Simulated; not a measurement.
## Simulated STM of Ta(100)-(2x1) missing row

What would an STM show on Ta(100)-(2x1) missing row at several biases?

Method: plane-wave DFT, PBE, built-in PAW, in the first sound run; inputs show where later runs differ.

## Step 1: The structure

The cell holds 9 atoms: 9 Ta. Cell: a = 6.620 Å, b = 3.310 Å, c = 23.620 Å, α = 90.0°, β = 90.0°, γ = 90.0°. Vacuum lies along c.

## Step 2: Relaxing the slab

The structure is relaxed first, because levels and dipoles at a surface follow the positions of the outer atoms.

Contents of input.yaml:

```yaml
crystal:
  lattice:
    - [6.62, 0.0, 0.0]
    - [0.0, 3.31, 0.0]
    - [0.0, 0.0, 23.62]
  atoms:
    - { symbol: Ta, position: [0.0, 0.0, 0.3598645216] }
    - { symbol: Ta, position: [0.5, 0.0, 0.3598645216] }
    - { symbol: Ta, position: [0.25, 0.5, 0.4299322608] }
    - { symbol: Ta, position: [0.75, 0.5, 0.4299322608] }
    - { symbol: Ta, position: [0.0, 0.0, 0.5] }
    - { symbol: Ta, position: [0.5, 0.0, 0.5] }
    - { symbol: Ta, position: [0.25, 0.5, 0.5700677392] }
    - { symbol: Ta, position: [0.75, 0.5, 0.5700677392] }
    - { symbol: Ta, position: [0.0, 0.0, 0.6401354784] }
kpoints:
  mp_grid: { grid: [4, 8, 1] }
hamiltonian:
  xc: pbe
scf:
  occupations: { method: fermi_dirac, width: 0.1 }
  convergence: { dr2_threshold: 1.0e-08 }
efield:
  axis: 3
  dipole_correction: true
  ramp_position: 0.97
  ramp_width: 0.06
relax:
  f_tol: 0.015
  max_steps: 90
  constraints: [{ sites: [0, 1, 2, 3] }]
output:
  write_potential: true
  write_density: true
  volumetric_format: npy
```

Command:

```
dft run input.yaml --threads 4 --pin off --max-ram 6144MiB --backend cpu --events-out ev --progress --plain --runs-dir out
```

Numbers of over 12 decimals in the logs are rounded to 6 here.

Output:

```text
Engine: dft, x86_64-unknown-linux-gnu
Pseudopotentials: kind: paw
Pseudopotential: Ta, paw, valence charge 13, recommended cutoff 420 eV (normal), Ta.paw
Functional definition: PBE
  parameter kappa = 0.804
  parameter beta = 0.066725
  exchange = pbe_x(kappa = kappa, mu = beta*pi^2/3)
  correlation = pbe_c(beta = beta)
Crystal: 9 atoms, lattice volume = 517.566 Å³
Basis set: ecut = 420 eV, 10171 PW (Γ), exchange–correlation on 90×48×320 points (8 copies of the dense FFT grid, shifted against one another)
Bands: 71, of which v1, the nominal top of the filled ones, is band 59 counted from 1 (58 counted from 0)
Symmetry: 4 space group operations
Space group: Pmm2 (ITA 25), of the structure as read, at distance tolerance 8.0e-5 Å
k-points: 15 of 32
Non-local potential: Ta, projectors of the file, l = 0: 3, l = 1: 2, l = 2: 2, l = 3: 1
PAW form: soft (Blöchl's): semilocal exchange-correlation on the pseudo side does not see the compensation charge
PAW one-centre angular grid: Ta, 590 points (default); XC on 64 Gauss nodes
Initial density: superposition of atomic densities (neutral atoms: chi_scale 0, normalization atom), corrected by the library's trained network
Initial wavefunctions: pseudopotential atomic-orbital guess
Functional: x = pbe(κ = 0.804, μ = 0.219515), c = pbe(β = 0.066725)
SCF iter   1: F=—  HF=-89382.546117 eV  |F-HF|=—  |Δ(HF+E_count)|=         —  Δρ=6.90e-3  dr2=3.06e0  ethr=1.77e-3  p=0.013 e·Å  D=4.48e-3 V/Å  ΔV_dip=-0.11 eV  dr2_dipole=5.09e-1  V_vac-E_F(+/−)=3.99/4.09 eV  ⟨swp⟩=11.1  Hψ=5201  notcnv=0
efield: sawtooth ramp at fractional position 0.9700 (set: `efield.ramp_position`, or a place that a band, a saddle search or an elastic batch's reference lends), width 0.0600; the density the first Hamiltonian is built on has a dipole p = 0.013 e·Å; the dipole correction subtracts the counter field D = 4.48e-3 V/Å, which shifts the + side's vacuum level by -0.11 eV against the − side's; the planar-averaged density in the ramp window peaks in size at 4.1e-5 e/Å³
preconditioner: auto → LDOS  [metal: Δε(μ)=0.049 eV  Ē_g=3.328 eV  σ=0.100 eV  W_gap=0.12  n_scr=78 (ndim 8)  ℏωp=10.9 eV  f_vac=0.571  D(μ)=9.65/eV (n_scr^D=34)  β→1.0]
SCF iter   2: F=—  HF=-89382.449931 eV  |F-HF|=—  |Δ(HF+E_count)|=   9.62e-2  Δρ=3.70e-3  dr2=6.21e-1  ethr=1.77e-3  p=0.033 e·Å  D=1.17e-2 V/Å  ΔV_dip=-0.28 eV  dr2_dipole=8.39e-2  V_vac-E_F(+/−)=3.64/3.91 eV  ⟨swp⟩=3.3  Hψ=1581  notcnv=0
SCF iter   3: F=—  HF=-89382.422697 eV  |F-HF|=—  |Δ(HF+E_count)|=   2.72e-2  Δρ=7.49e-4  dr2=1.65e-2  ethr=5.31e-4  p=0.037 e·Å  D=1.31e-2 V/Å  ΔV_dip=-0.31 eV  dr2_dipole=1.62e-3  V_vac-E_F(+/−)=3.65/3.96 eV  ⟨swp⟩=1.9  Hψ=1287  notcnv=0
SCF iter   4: F=—  HF=-89382.422601 eV  |F-HF|=—  |Δ(HF+E_count)|=   9.60e-5  Δρ=2.12e-4  dr2=4.30e-4  ethr=1.41e-5  p=0.042 e·Å  D=1.47e-2 V/Å  ΔV_dip=-0.35 eV  dr2_dipole=3.16e-5  V_vac-E_F(+/−)=3.61/3.96 eV  ⟨swp⟩=2.3  Hψ=1452  notcnv=0
SCF iter   5: F=—  HF=-89382.422733 eV  |F-HF|=—  |Δ(HF+E_count)|=   1.33e-4  Δρ=8.17e-5  dr2=1.04e-4  ethr=3.67e-7  p=0.045 e·Å  D=1.57e-2 V/Å  ΔV_dip=-0.37 eV  dr2_dipole=2.27e-5  V_vac-E_F(+/−)=3.60/3.97 eV  ⟨swp⟩=3.3  Hψ=2196  notcnv=0
SCF iter   6: F=—  HF=-89382.422740 eV  |F-HF|=—  |Δ(HF+E_count)|=   6.81e-6  Δρ=2.61e-5  dr2=9.26e-6  ethr=8.88e-8  p=0.046 e·Å  D=1.61e-2 V/Å  ΔV_dip=-0.38 eV  dr2_dipole=2.23e-6  V_vac-E_F(+/−)=3.59/3.97 eV  ⟨swp⟩=2.0  Hψ=1536  notcnv=0
SCF iter   7: F=—  HF=-89382.422743 eV  |F-HF|=—  |Δ(HF+E_count)|=   3.38e-6  Δρ=7.25e-6  dr2=7.39e-7  ethr=7.92e-9  p=0.047 e·Å  D=1.63e-2 V/Å  ΔV_dip=-0.39 eV  dr2_dipole=2.95e-7  V_vac-E_F(+/−)=3.59/3.97 eV  ⟨swp⟩=2.2  Hψ=1625  notcnv=0
SCF iter   8: F=—  HF=-89382.422744 eV  |F-HF|=—  |Δ(HF+E_count)|=   4.01e-7  Δρ=2.57e-6  dr2=6.38e-8  ethr=6.32e-10  p=0.047 e·Å  D=1.64e-2 V/Å  ΔV_dip=-0.39 eV  dr2_dipole=5.27e-10  V_vac-E_F(+/−)=3.59/3.98 eV  ⟨swp⟩=2.6  Hψ=1757  notcnv=0
SCF iter   9: F=—  HF=-89382.422744 eV  |F-HF|=—  |Δ(HF+E_count)|=   9.77e-8  Δρ=9.10e-7  dr2=1.52e-8  ethr=8.55e-12  p=0.047 e·Å  D=1.64e-2 V/Å  ΔV_dip=-0.39 eV  dr2_dipole=1.78e-9  V_vac-E_F(+/−)=3.59/3.98 eV  ⟨swp⟩=11.8  Hψ=8125  notcnv=0
SCF iter  10: F=-89382.422744 eV  HF=-89382.422744 eV  |F-HF|=4.37e-10  |Δ(HF+E_count)|=   1.33e-8  Δρ=2.34e-7  dr2=7.26e-10  ethr=8.55e-12  p=0.047 e·Å  D=1.64e-2 V/Å  ΔV_dip=-0.39 eV  dr2_dipole=4.59e-11  V_vac-E_F(+/−)=3.59/3.98 eV  ⟨swp⟩=10.3  Hψ=7011  notcnv=0
SCF 1 converged in 10 iterations: F = -89382.422744 eV  dr2 = 7.26e-10
  greatest PAW one-centre occupation: 0.999 electrons in one spin orbital (limit 2), on the Ta atom at site 5 (counted from 0), in its partial waves of l = 0
relax step   1: F+E_penalty+E_count = -89382.42274395 eV  Δ(F+E_penalty+E_count) = +0.000e0 eV  max|allowed force component| = 2.060e0 eV/Å  Δτ_max = 0.0000 Å  (10 SCF iters, accepted)
Initial density: handed on by an earlier stage of this run
Initial wavefunctions: those handed on with the density
iter 1 solved again at ethr=2.49e-3 eV; its pass at ethr=3.10e-3 eV (dr2=2.91e0 eV) is discarded
SCF iter   1: F=—  HF=-89382.926618 eV  |F-HF|=—  |Δ(HF+E_count)|=         —  Δρ=9.57e-3  dr2=3.45e0  ethr=2.49e-3  p=0.047 e·Å  D=1.64e-2 V/Å  ΔV_dip=-0.39 eV  dr2_dipole=6.32e-1  V_vac-E_F(+/−)=3.65/4.04 eV  ⟨swp⟩=1.0  Hψ=3626  notcnv=0
efield: sawtooth ramp at fractional position 0.9700 (set: `efield.ramp_position`, or a place that a band, a saddle search or an elastic batch's reference lends), width 0.0600; the density the first Hamiltonian is built on has a dipole p = 0.047 e·Å; the dipole correction subtracts the counter field D = 1.64e-2 V/Å, which shifts the + side's vacuum level by -0.39 eV against the − side's; the planar-averaged density in the ramp window peaks in size at 2.6e-6 e/Å³
preconditioner: auto → LDOS  [metal: Δε(μ)=0.010 eV  Ē_g=3.371 eV  σ=0.100 eV  W_gap=0.03  n_scr=78 (ndim 8)  ℏωp=10.9 eV  f_vac=0.578  D(μ)=9.37/eV (n_scr^D=34)  β→1.0]
SCF iter   2: F=—  HF=-89382.743432 eV  |F-HF|=—  |Δ(HF+E_count)|=   1.83e-1  Δρ=3.94e-3  dr2=2.14e-1  ethr=2.49e-3  p=0.056 e·Å  D=1.97e-2 V/Å  ΔV_dip=-0.47 eV  dr2_dipole=2.73e-3  V_vac-E_F(+/−)=3.50/3.97 eV  ⟨swp⟩=3.1  Hψ=1665  notcnv=0
SCF iter   3: F=—  HF=-89382.721397 eV  |F-HF|=—  |Δ(HF+E_count)|=   2.20e-2  Δρ=1.67e-3  dr2=5.60e-2  ethr=1.83e-4  p=0.041 e·Å  D=1.44e-2 V/Å  ΔV_dip=-0.34 eV  dr2_dipole=1.95e-5  V_vac-E_F(+/−)=3.64/3.98 eV  ⟨swp⟩=3.2  Hψ=2240  notcnv=0
[...]
SCF iter   7: F=—  HF=-89382.710398 eV  |F-HF|=—  |Δ(HF+E_count)|=   2.34e-5  Δρ=1.32e-5  dr2=1.86e-6  ethr=1.75e-8  p=0.043 e·Å  D=1.50e-2 V/Å  ΔV_dip=-0.35 eV  dr2_dipole=1.93e-7  V_vac-E_F(+/−)=3.62/3.97 eV  ⟨swp⟩=2.4  Hψ=1857  notcnv=0
SCF iter   8: F=—  HF=-89382.710385 eV  |F-HF|=—  |Δ(HF+E_count)|=   1.38e-5  Δρ=5.24e-6  dr2=4.24e-7  ethr=1.59e-9  p=0.042 e·Å  D=1.48e-2 V/Å  ΔV_dip=-0.35 eV  dr2_dipole=1.75e-10  V_vac-E_F(+/−)=3.62/3.97 eV  ⟨swp⟩=2.7  Hψ=2247  notcnv=0
SCF iter   9: F=—  HF=-89382.710385 eV  |F-HF|=—  |Δ(HF+E_count)|=   2.36e-7  Δρ=1.59e-6  dr2=2.37e-8  ethr=3.62e-10  p=0.042 e·Å  D=1.48e-2 V/Å  ΔV_dip=-0.35 eV  dr2_dipole=1.38e-9  V_vac-E_F(+/−)=3.62/3.97 eV  ⟨swp⟩=2.1  Hψ=1667  notcnv=0
SCF iter  10: F=-89382.710385 eV  HF=-89382.710385 eV  |F-HF|=4.61e-9  |Δ(HF+E_count)|=   2.59e-8  Δρ=5.18e-7  dr2=2.11e-9  ethr=8.55e-12  p=0.042 e·Å  D=1.48e-2 V/Å  ΔV_dip=-0.35 eV  dr2_dipole=4.50e-11  V_vac-E_F(+/−)=3.62/3.97 eV  ⟨swp⟩=11.0  Hψ=7856  notcnv=0
SCF 3 converged in 10 iterations: F = -89382.710385 eV  dr2 = 2.11e-9
relax step   3: F+E_penalty+E_count = -89382.71038481 eV  Δ(F+E_penalty+E_count) = +1.258e-3 eV  max|allowed force component| = 3.145e-1 eV/Å  Δτ_max = 0.1314 Å  (10 SCF iters, rejected (line search))
[...]
relax step   4: F+E_penalty+E_count = -89382.73347916 eV  Δ(F+E_penalty+E_count) = -2.184e-2 eV  max|allowed force component| = 5.355e-2 eV/Å  Δτ_max = 0.0657 Å  (9 SCF iters, accepted)
SCF iter   1: F=—  HF=-89382.734081 eV  |F-HF|=—  |Δ(HF+E_count)|=         —  Δρ=3.43e-4  dr2=5.02e-3  ethr=3.78e-5  p=0.044 e·Å  D=1.54e-2 V/Å  ΔV_dip=-0.36 eV  dr2_dipole=8.79e-4  V_vac-E_F(+/−)=3.60/3.97 eV  ⟨swp⟩=1.7  Hψ=1391  notcnv=0
efield: sawtooth ramp at fractional position 0.9700 (set: `efield.ramp_position`, or a place that a band, a saddle search or an elastic batch's reference lends), width 0.0600; the density the first Hamiltonian is built on has a dipole p = 0.044 e·Å; the dipole correction subtracts the counter field D = 1.54e-2 V/Å, which shifts the + side's vacuum level by -0.36 eV against the − side's; the planar-averaged density in the ramp window peaks in size at 1.1e-6 e/Å³
preconditioner: auto → LDOS  [metal: Δε(μ)=0.022 eV  Ē_g=3.372 eV  σ=0.100 eV  W_gap=0.06  n_scr=78 (ndim 8)  ℏωp=10.9 eV  f_vac=0.580  D(μ)=9.94/eV (n_scr^D=40)  β→1.0]
SCF iter   2: F=—  HF=-89382.733821 eV  |F-HF|=—  |Δ(HF+E_count)|=   2.61e-4  Δρ=1.53e-4  dr2=3.14e-4  ethr=4.29e-6  p=0.044 e·Å  D=1.54e-2 V/Å  ΔV_dip=-0.36 eV  dr2_dipole=1.29e-5  V_vac-E_F(+/−)=3.61/3.97 eV  ⟨swp⟩=2.0  Hψ=1539  notcnv=0
SCF iter   3: F=—  HF=-89382.733813 eV  |F-HF|=—  |Δ(HF+E_count)|=   7.63e-6  Δρ=8.67e-5  dr2=1.42e-4  ethr=2.68e-7  p=0.044 e·Å  D=1.54e-2 V/Å  ΔV_dip=-0.36 eV  dr2_dipole=2.02e-6  V_vac-E_F(+/−)=3.60/3.97 eV  ⟨swp⟩=3.0  Hψ=1907  notcnv=0
SCF iter   4: F=—  HF=-89382.733791 eV  |F-HF|=—  |Δ(HF+E_count)|=   2.20e-5  Δρ=3.22e-5  dr2=2.15e-5  ethr=1.22e-7  p=0.044 e·Å  D=1.54e-2 V/Å  ΔV_dip=-0.36 eV  dr2_dipole=8.96e-10  V_vac-E_F(+/−)=3.61/3.97 eV  ⟨swp⟩=2.0  Hψ=1431  notcnv=0
SCF iter   5: F=—  HF=-89382.733798 eV  |F-HF|=—  |Δ(HF+E_count)|=   7.37e-6  Δρ=6.97e-6  dr2=1.09e-6  ethr=1.84e-8  p=0.044 e·Å  D=1.53e-2 V/Å  ΔV_dip=-0.36 eV  dr2_dipole=3.29e-9  V_vac-E_F(+/−)=3.61/3.97 eV  ⟨swp⟩=2.1  Hψ=1632  notcnv=0
SCF iter   6: F=—  HF=-89382.733794 eV  |F-HF|=—  |Δ(HF+E_count)|=   4.75e-6  Δρ=1.75e-6  dr2=5.64e-8  ethr=9.28e-10  p=0.044 e·Å  D=1.53e-2 V/Å  ΔV_dip=-0.36 eV  dr2_dipole=4.12e-9  V_vac-E_F(+/−)=3.61/3.97 eV  ⟨swp⟩=2.4  Hψ=1759  notcnv=0
SCF iter   7: F=-89382.733794 eV  HF=-89382.733794 eV  |F-HF|=2.43e-9  |Δ(HF+E_count)|=   2.36e-8  Δρ=6.32e-7  dr2=5.47e-9  ethr=8.55e-12  p=0.044 e·Å  D=1.53e-2 V/Å  ΔV_dip=-0.36 eV  dr2_dipole=4.88e-12  V_vac-E_F(+/−)=3.61/3.97 eV  ⟨swp⟩=11.3  Hψ=8181  notcnv=0
SCF 5 converged in 7 iterations: F = -89382.733794 eV  dr2 = 5.47e-9
relax step   5: F+E_penalty+E_count = -89382.73379358 eV  Δ(F+E_penalty+E_count) = -3.144e-4 eV  max|allowed force component| = 1.285e-2 eV/Å  Δτ_max = 0.0047 Å  (7 SCF iters, accepted)
NSCF: frozen V_eff on 15 k-points
the band table was solved once a step of the walk had ended and its energy, with any forces and stress, was formed, with the checks that follow a solve (5231 applications of the Hamiltonian). They found nothing against the state; the energy, forces and stress were not computed again (output.eigenvalues in the input reference)
WARN: The output density's exchange-correlation potential varies sharply where the density is thin. Do not read a vacuum level from v_tot or v_xc, or from such a field of the output density. On a cell that repeats whose density bears no net charge and no dipole along the vacuum's axis use v_es (v_loc + v_h of the components); under efield.dipole_correction with no amplitude use v_es + v_field, which holds any externa [...]
SCF converged after 7 iterations
Free energy (F): -89382.733794 eV
Harris-Foulkes:  -89382.733794 eV  (|F-HF|=2.43e-9)
Internal energy: -89382.400686 eV  (E = F + TS)
E sigma→0 (E₀):  -89382.567240 eV
Entropy (-TS):   -0.333108 eV (-37.012 meV/atom)
Fermi energy:    3.460890 eV
Dipole field:    D = 0.015301 V/Å  (p = 0.043766 e·Å, saw-weighted, corrected)
Work function:   Φ+ = 3.6077 eV   Φ− = 3.9691 eV
Levels:          The Fermi level and band energies are counted from a zero that moves with the ramp; work functions are not
--- Per-component energies (eV) ---
  E_band       = -2746.327397
  E_kinetic    = 3273.201783
  E_local      = -109436.483180  (includes V_loc(G=0)·N_el)
  E_nonlocal   = 133.639201
  E_hartree    = 53057.760463
  E_xc         = -1953.885150
  E_vxc        = -1819.984551  (∫ρ·V_xc dr)
  E_paw        = -75567.346548  (= ΣΔE_a)
  E_vpaw       = -1012.938721  (= ΣTr[D̂ρ^β])
  E_aug_tail   = 0.001309  (compensation charges beyond the density's cutoff)
  E_efield     = 0.000335  (sawtooth field / dipole correction)
  E_vefield    = 0.714033  (∫n·V_field dr)
  E_ewald      = 41110.711102
  E_smearing   = -0.333108  (= −TS)
  E_closure    = -0.000000  (closes the sum)
  Σ components = -89382.733794   (vs F -89382.733794, Δ=0.00e0)
--- Forces (eV/Å), atoms counted from 1 ---
  atom   1  Ta     0.00000000     0.00000000     1.34631205
  atom   2  Ta     0.00000000     0.00000000     1.20133832
  atom   3  Ta     0.02297834     0.00000000    -1.27352393
  atom   4  Ta    -0.02297834     0.00000000    -1.27352393
  atom   5  Ta     0.00000000     0.00000000    -0.00541333
  atom   6  Ta     0.00000000     0.00000000     0.00754034
  atom   7  Ta    -0.00865008     0.00000000     0.00505395
  atom   8  Ta     0.00865008     0.00000000     0.00505395
  atom   9  Ta     0.00000000     0.00000000    -0.01285012
  max |Σ_I F_I| component: 1.27e-5 eV/Å
--- Band table (eV; the first three rows and the last of 15) ---
  k-point 0: bands = [... 55 lower, 3.3809, 3.3839, 3.7199, 3.8976, 3.9040, 4.1821, 4.1881, 4.2012, ... 8 higher]
  k-point 1: bands = [... 55 lower, 3.4427, 3.5112, 3.6227, 3.7722, 3.7855, 4.0122, 4.1109, 4.2305, ... 8 higher]
  k-point 2: bands = [... 55 lower, 2.8967, 2.9782, 3.1558, 3.5396, 3.7480, 3.7823, 3.9804, 4.2592, ... 8 higher]
  k-point 14: bands = [... 55 lower, 2.8928, 2.9333, 3.1242, 3.2143, 3.3132, 3.8136, 3.8415, 4.0166, ... 8 higher]
--- Relaxed structure (5 steps of the walk, 4 accepted, 0 SCFs on fresh bases) ---
  F+E_penalty+E_count = -89382.73379358 eV   max|allowed force component| = 1.285e-2 eV/Å
  atoms:
    - { symbol: Ta, position: [0.0, 0.0, 0.3598645216] }
    - { symbol: Ta, position: [0.5, 0.0, 0.3598645216] }
    - { symbol: Ta, position: [0.25, 0.5, 0.4299322608] }
    - { symbol: Ta, position: [0.750000, 0.5, 0.4299322608] }
    - { symbol: Ta, position: [0.0, 0.0, 0.498655] }
    - { symbol: Ta, position: [0.5, 0.0, 0.500102] }
    - { symbol: Ta, position: [0.243960, 0.5, 0.570184] }
    - { symbol: Ta, position: [0.756040, 0.5, 0.570184] }
    - { symbol: Ta, position: [0.0, 0.0, 0.629453] }
```

Elapsed: 18 s, on 4 threads of AMD EPYC 9R45, shared host; peak memory 1.3 GiB.

Step by step:

```
step  energy less that of the first step (eV)  largest force component (eV/Å)
   1                                   0.0000                          2.0596
   2                                  -0.2889                          0.3438
   3                                  -0.2876                          0.3145
   4                                  -0.3107                          0.0536
   5                                  -0.3111                          0.0129
```

Relaxation step 3 was tried and not accepted.

The run keeps the 4 symmetry operations that it works with, so distortions that break them were not tested.

The atoms that moved most (Å):

```csv
atom,dx,dy,dz,length
Ta9,0.000,0.000,-0.252,0.252
Ta7,-0.040,0.000,0.003,0.040
Ta8,0.040,0.000,0.003,0.040
Ta5,0.000,0.000,-0.032,0.032
```

This step gave:

| Item | Value |
| --- | --- |
| energy at zero smearing | -89382.5672 eV |
| work function, upper face | 3.608 eV |
| work function, lower face | 3.969 eV |
| dipole along the normal | 0.04377 e·Å |
| step between the vacuum levels | -0.3614 eV |

The relaxation took 5 steps and lowered the energy by 0.31 eV; the largest force on the free atoms ends at 0.013 eV/Å.

The work function of the upper face is 3.61 eV.

(Part 1 of 4 ends here.)

[Logs are printed without paths, hosts, clocks, repeated set-up lines and the standing remarks that a program may print on its own settings, such as how far it seeks lower states.]

[Hosts, paths, dates, database ids (printed as entryN), source tags and the programs' standing remarks are cut or masked in the printed files.]
